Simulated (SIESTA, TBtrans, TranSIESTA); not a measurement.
# Transport through 2 layers of Al in Cu(100), on the host's in-plane sites (partly relaxed at zero bias, lead layers held)

Which level of theory is enough for the transmission of 2 layers of Al in Cu(100), on the host's in-plane sites (partly relaxed at zero bias, lead layers held)? The current runs along the third cell vector; the first and last atoms are layers of the leads.

Method: PBE, numerical atomic orbitals (DZP), PseudoDojo norm-conserving files converted to PSML; periodic bulk run, in the first sound run; inputs show where later runs differ, in SIESTA 5.4.2, TranSIESTA 5.4.2 and TBtrans 5.4.2.

In doubt: a PseudoDojo file used here is known to give poor structures and forces, which bears on pressures, cells, forces and phonons.

## (1) The structure

The cell holds 14 atoms: 12 Cu and 2 Al. Cell: a = 2.574 Å, b = 2.574 Å, c = 26.817 Å, α = 90.0°, β = 90.0°, γ = 90.0°. Regions: left electrode layer, 4 atoms (4 Cu); scattering region, 6 atoms (4 Cu and 2 Al); right electrode layer, 4 atoms (4 Cu). The structure's axis is c.

## (2) Relaxing the channel

The cell was put together by a script, and a conductance hangs on how the channel binds, so the channel relaxes first, in a cell of fixed length. The input lists the atoms that are held; the electrode layers are among them, since they must match the electrode run.

Input file RELAX.fdf:

```
SystemLabel RELAX
NumberOfAtoms 14
NumberOfSpecies 2
%block ChemicalSpeciesLabel
  1 29 Cu
  2 13 Al
%endblock ChemicalSpeciesLabel
LatticeConstant 1.0 Ang
%block LatticeVectors
  2.573869 0.000000 0.000000
  0.000000 2.573869 0.000000
  0.000000 0.000000 26.816698
%endblock LatticeVectors
AtomicCoordinatesFormat Ang
%block AtomicCoordinatesAndAtomicSpecies
  0.000000 0.000000 0.910000 1
  1.286934 1.286934 2.730000 1
  0.000000 0.000000 4.550000 1
  1.286934 1.286934 6.370000 1
  0.000000 0.000000 8.190000 1
  1.286934 1.286934 10.010000 1
  0.000000 0.000000 12.164175 2
  1.286934 1.286934 14.652524 2
  0.000000 0.000000 16.806698 1
  1.286934 1.286934 18.626698 1
  0.000000 0.000000 20.446698 1
  1.286934 1.286934 22.266698 1
  0.000000 0.000000 24.086698 1
  1.286934 1.286934 25.906698 1
%endblock AtomicCoordinatesAndAtomicSpecies
XC.Functional GGA
XC.Authors PBE
PAO.BasisSize DZP
PAO.EnergyShift 0.01 Ry
PAO.SplitNorm 0.15
Mesh.Cutoff 250 Ry
ElectronicTemperature 800 K
Spin non-polarized
MaxSCFIterations 70
SCF.MustConverge true
SCF.DM.Tolerance 0.001
SCF.H.Tolerance 0.01 eV
SCF.Mixer.Method Pulay
SCF.Mixer.Weight 0.05
SCF.Mixer.History 10
WriteMullikenPop 1
%block kgrid.MonkhorstPack
  6 0 0 0.0
  0 6 0 0.0
  0 0 2 0.0
%endblock kgrid.MonkhorstPack
Diag.ParallelOverK true
MD.TypeOfRun Broyden
MD.Steps 16
MD.MaxForceTol 0.08 eV/Ang
MD.MaxDispl 0.15 Ang
Geometry.Must.Converge false
WriteForces true
WriteMDXmol true
%block Geometry.Constraints
  atom [1 -- 4]
  atom [11 -- 14]
%endblock Geometry.Constraints
```

On the command line:

```console
> OMP_NUM_THREADS=1 mpirun -n 4 siesta RELAX.fdf > relax.out
```

The program printed:

```text
[set-up: chosen lines alone; mixer, timer, moment and ruler lines and repeats of a warning are left out throughout]
                           *  WELCOME TO SIESTA  *
reinit: Reading from file RELAX.fdf
reinit: System Label: RELAX
Semicore shell(s) with  8 electrons included in the valence for Cu
%block PAO.Basis                 # Define Basis set
# WARNING: This information might be incomplete!
Cu                    5                    # Species label, number of l-shells
 n=3   0   1                         # n, l, Nzeta
   2.152
   1.000
 n=4   0   2                         # n, l, Nzeta
   6.292      4.520
   1.000      1.000
 n=3   1   1                         # n, l, Nzeta
   2.384
   1.000
 n=4   1   1                         # n, l, Nzeta
   6.292
   1.000
 n=3   2   2                         # n, l, Nzeta
   4.057      2.474
   1.000      1.000
Al                    2                    # Species label, number of l-shells
 n=3   0   2                         # n, l, Nzeta
   6.130      4.449
[... further lines left out ...]
   scf:   66     9403.942469    25025.776048    25025.562034867.424486********************
   scf:   67    30435.260129    26103.922793    26103.737376367.428070********************
   scf:   68   406370.950933   170709.080519   170709.068642894.658846********************
   scf:   69   -28514.782240    50173.124406    50172.901858540.806543********************
   scf:   70    14135.420486   -11080.473236   -11080.507838******************************
SCF_NOT_CONV: SCF did not converge in maximum number of steps (required).
[...]
Stopping Program from Node:    0
```

Run time: 5.7 min. Hardware: 4 MPI ranks of Arm Neoverse V1, shared host; peak memory 0.95 GiB.

No converged result was reached; the numbers in the log don't describe the system.

One of the self-consistent cycles on the way hit its cap; the geometry one move past that of the least force is carried on.

## (3) One principal layer of the lead

This step: PBE, numerical atomic orbitals (DZP), PseudoDojo norm-conserving files converted to PSML; periodic bulk run (SIESTA 5.4.2).

System of this step: principal layer of the lead. It takes space group Fm-3m (No. 225, cubic). The conventional cell has a = 3.640 Å, b = 3.640 Å, c = 3.640 Å, α = 90.00°, β = 90.00°, γ = 90.00°. Nearest to Cu lie 12 Cu at 2.57 Å.

First the electrode alone: a periodic run of one principal layer, saved for the self-energies. Its Fermi level is the reference for all that follows.

Input file ELEC.fdf:

```
SystemLabel ELEC
NumberOfAtoms 4
NumberOfSpecies 2
%block ChemicalSpeciesLabel
  1 29 Cu
  2 13 Al
%endblock ChemicalSpeciesLabel
LatticeConstant 1.0 Ang
%block LatticeVectors
  2.573869 0.000000 0.000000
  0.000000 2.573869 0.000000
  0.000000 0.000000 7.280000
%endblock LatticeVectors
AtomicCoordinatesFormat Ang
%block AtomicCoordinatesAndAtomicSpecies
  0.000000 0.000000 0.910000 1
  1.286934 1.286934 2.730000 1
  0.000000 0.000000 4.550000 1
  1.286934 1.286934 6.370000 1
%endblock AtomicCoordinatesAndAtomicSpecies
XC.Functional GGA
XC.Authors PBE
PAO.BasisSize DZP
PAO.EnergyShift 0.01 Ry
PAO.SplitNorm 0.15
Mesh.Cutoff 300 Ry
ElectronicTemperature 300 K
Spin non-polarized
MaxSCFIterations 200
SCF.MustConverge true
SCF.DM.Tolerance 0.0001
SCF.H.Tolerance 0.001 eV
SCF.Mixer.Method Pulay
SCF.Mixer.Weight 0.05
SCF.Mixer.History 10
WriteMullikenPop 1
%block kgrid.MonkhorstPack
  10 0 0 0.0
  0 10 0 0.0
  0 0 14 0.0
%endblock kgrid.MonkhorstPack
Diag.ParallelOverK true
TS.HS.Save true
TS.DE.Save true
```

On the command line:

```console
> OMP_NUM_THREADS=1 mpirun -n 4 siesta ELEC.fdf > dzp.lead.out
```

The program printed:

```text
[set-up: chosen lines alone; mixer, timer, moment and ruler lines and repeats of a warning are left out throughout]
                           *  WELCOME TO SIESTA  *
reinit: Reading from file ELEC.fdf
reinit: System Label: ELEC
Semicore shell(s) with  8 electrons included in the valence for Cu
%block PAO.Basis                 # Define Basis set
# WARNING: This information might be incomplete!
Cu                    5                    # Species label, number of l-shells
 n=3   0   1                         # n, l, Nzeta
   2.152
   1.000
 n=4   0   2                         # n, l, Nzeta
   6.292      4.520
   1.000      1.000
 n=3   1   1                         # n, l, Nzeta
   2.384
   1.000
 n=4   1   1                         # n, l, Nzeta
   6.292
   1.000
 n=3   2   2                         # n, l, Nzeta
   4.057      2.474
   1.000      1.000
Al                    2                    # Species label, number of l-shells
 n=3   0   2                         # n, l, Nzeta
   6.130      4.449
   1.000      1.000
 n=3   1   2 P   1                   # n, l, Nzeta, Polarization, NzetaPol
   7.969      5.883
   1.000      1.000
%endblock PAO.Basis
siesta: System type = bulk
initatomlists: Number of atoms, orbitals, and projectors:      4    76    72
redata: Spin configuration                          = none
redata: Mesh Cutoff                                 =   300.0000 Ry
redata: Max. number of SCF Iter                     =      200
Total number of electrons:    76.000000
siesta: k-grid: Number of k-points = 760
Attempting to read DM from file... Failed...
InitMesh: MESH = 30 x 30 x 80 = 72000
InitMesh: Mesh cutoff (required, used) =   300.000   333.748 Ry
[...]
iscf     Eharris(eV)        E_KS(eV)     FreeEng(eV)     dDmax    Ef(eV) dHmax(eV)
   scf:    1   -20458.985975   -20577.881684   -20577.889031  1.854233  3.746215 26.729476
   scf:    2   -20609.999254   -20594.457319   -20594.463731  0.359554  2.907721 22.420619
   scf:    3   -20644.184791   -20633.299508   -20633.303288  1.246289 -0.864593  0.222899
   scf:    4   -20633.321980   -20633.315168   -20633.318667  0.021478 -0.843654  0.258541
   scf:    5   -20633.312623   -20633.315397   -20633.318453  0.063152 -1.021908  0.202466
   scf:    6   -20633.315835   -20633.317989   -20633.321315  0.023539 -1.014779  0.039898
   scf:    7   -20633.319214   -20633.318678   -20633.321918  0.012636 -1.051118  0.033907
   scf:    8   -20633.318837   -20633.318789   -20633.322004  0.001170 -1.045902  0.001634
   scf:    9   -20633.318788   -20633.318789   -20633.322004  0.000019 -1.045989  0.001106
mix: Pulay -- inversion failed, > SVD [rank/size] 4 / 8
   scf:   10   -20633.318788   -20633.318788   -20633.322004  0.000032 -1.046136  0.000152
SCF Convergence by DM+H criterion
max |DM_out - DM_in|         :     0.0000319424
max |H_out - H_in|      (eV) :     0.0001515342
SCF cycle converged after 10 iterations
[...]
siesta: E_KS(eV) =           -20633.3188
[...]
Max    0.000013    constrained
[...]
siesta: Final energy (eV):
siesta:  Band Struct. =   -2792.908586
siesta:       Kinetic =    9460.149009
siesta:       Hartree =    6201.589423
siesta:         Edftu =       0.000000
siesta:       Eso     =       0.000000
siesta:    Ext. field =       0.000000
siesta:         Exch. =   -2409.181422
siesta:         Corr. =    -127.742720
siesta:     Bulk bias =       0.000000
siesta:   Exch.-corr. =   -2536.924142
siesta:  Ion-electron =  -22032.932406
siesta:       Ion-ion =  -11725.200672
siesta:       Ekinion =       0.000000
siesta: D3 dispersion =       0.000000
siesta:         Total =  -20633.318788
siesta:         Fermi =      -1.046136
[...]
WARNING: BASIS_ENTHALPY and BASIS_HARRIS_ENTHALPY files are deprecated. They will be removed in future releases.
[...]
Mulliken Atomic Populations:
Atom #   charge [q] valence [e]  Species
     1    -0.000001   19.000001  Cu
     2     0.000001   18.999999  Cu
     3    -0.000001   19.000001  Cu
     4     0.000001   18.999999  Cu
--------------------
 Total    -0.000000
[...]
Job completed
Job completed
```

The job ended after 14 s (4 MPI ranks; peak memory 0.67 GiB).

Numbers from this step:

```
free energy                                    : -20633.3220 eV
Fermi energy                                   : -1.046 eV
orbitals                                       : 76
largest coupling past the next principal layer : 0 eV
```

SIESTA lists orbital radii in bohr. The longest on the lead's atoms, 6.29 bohr, is 3.33 Å, so two such orbitals overlap up to 6.66 Å; the nearest atoms of layers two apart are 9.28 Å apart. The projectors of the pseudopotentials let the Hamiltonian reach a little farther than the overlap.

A principal layer may touch only the next one. The stored Hamiltonian has no element past the next layer.

[end of part 1 of 4]

[Logs are printed without paths, hosts, clocks, repeated set-up lines and the standing remarks that a program may print on its own settings, such as how far it seeks lower states.]

[Hosts, paths, dates, database ids (printed as entryN), source tags and the programs' standing remarks are cut or masked in the printed files.]

[The hand estimate by Mott's formula is printed only where it lies within 25 % of the full integral.]
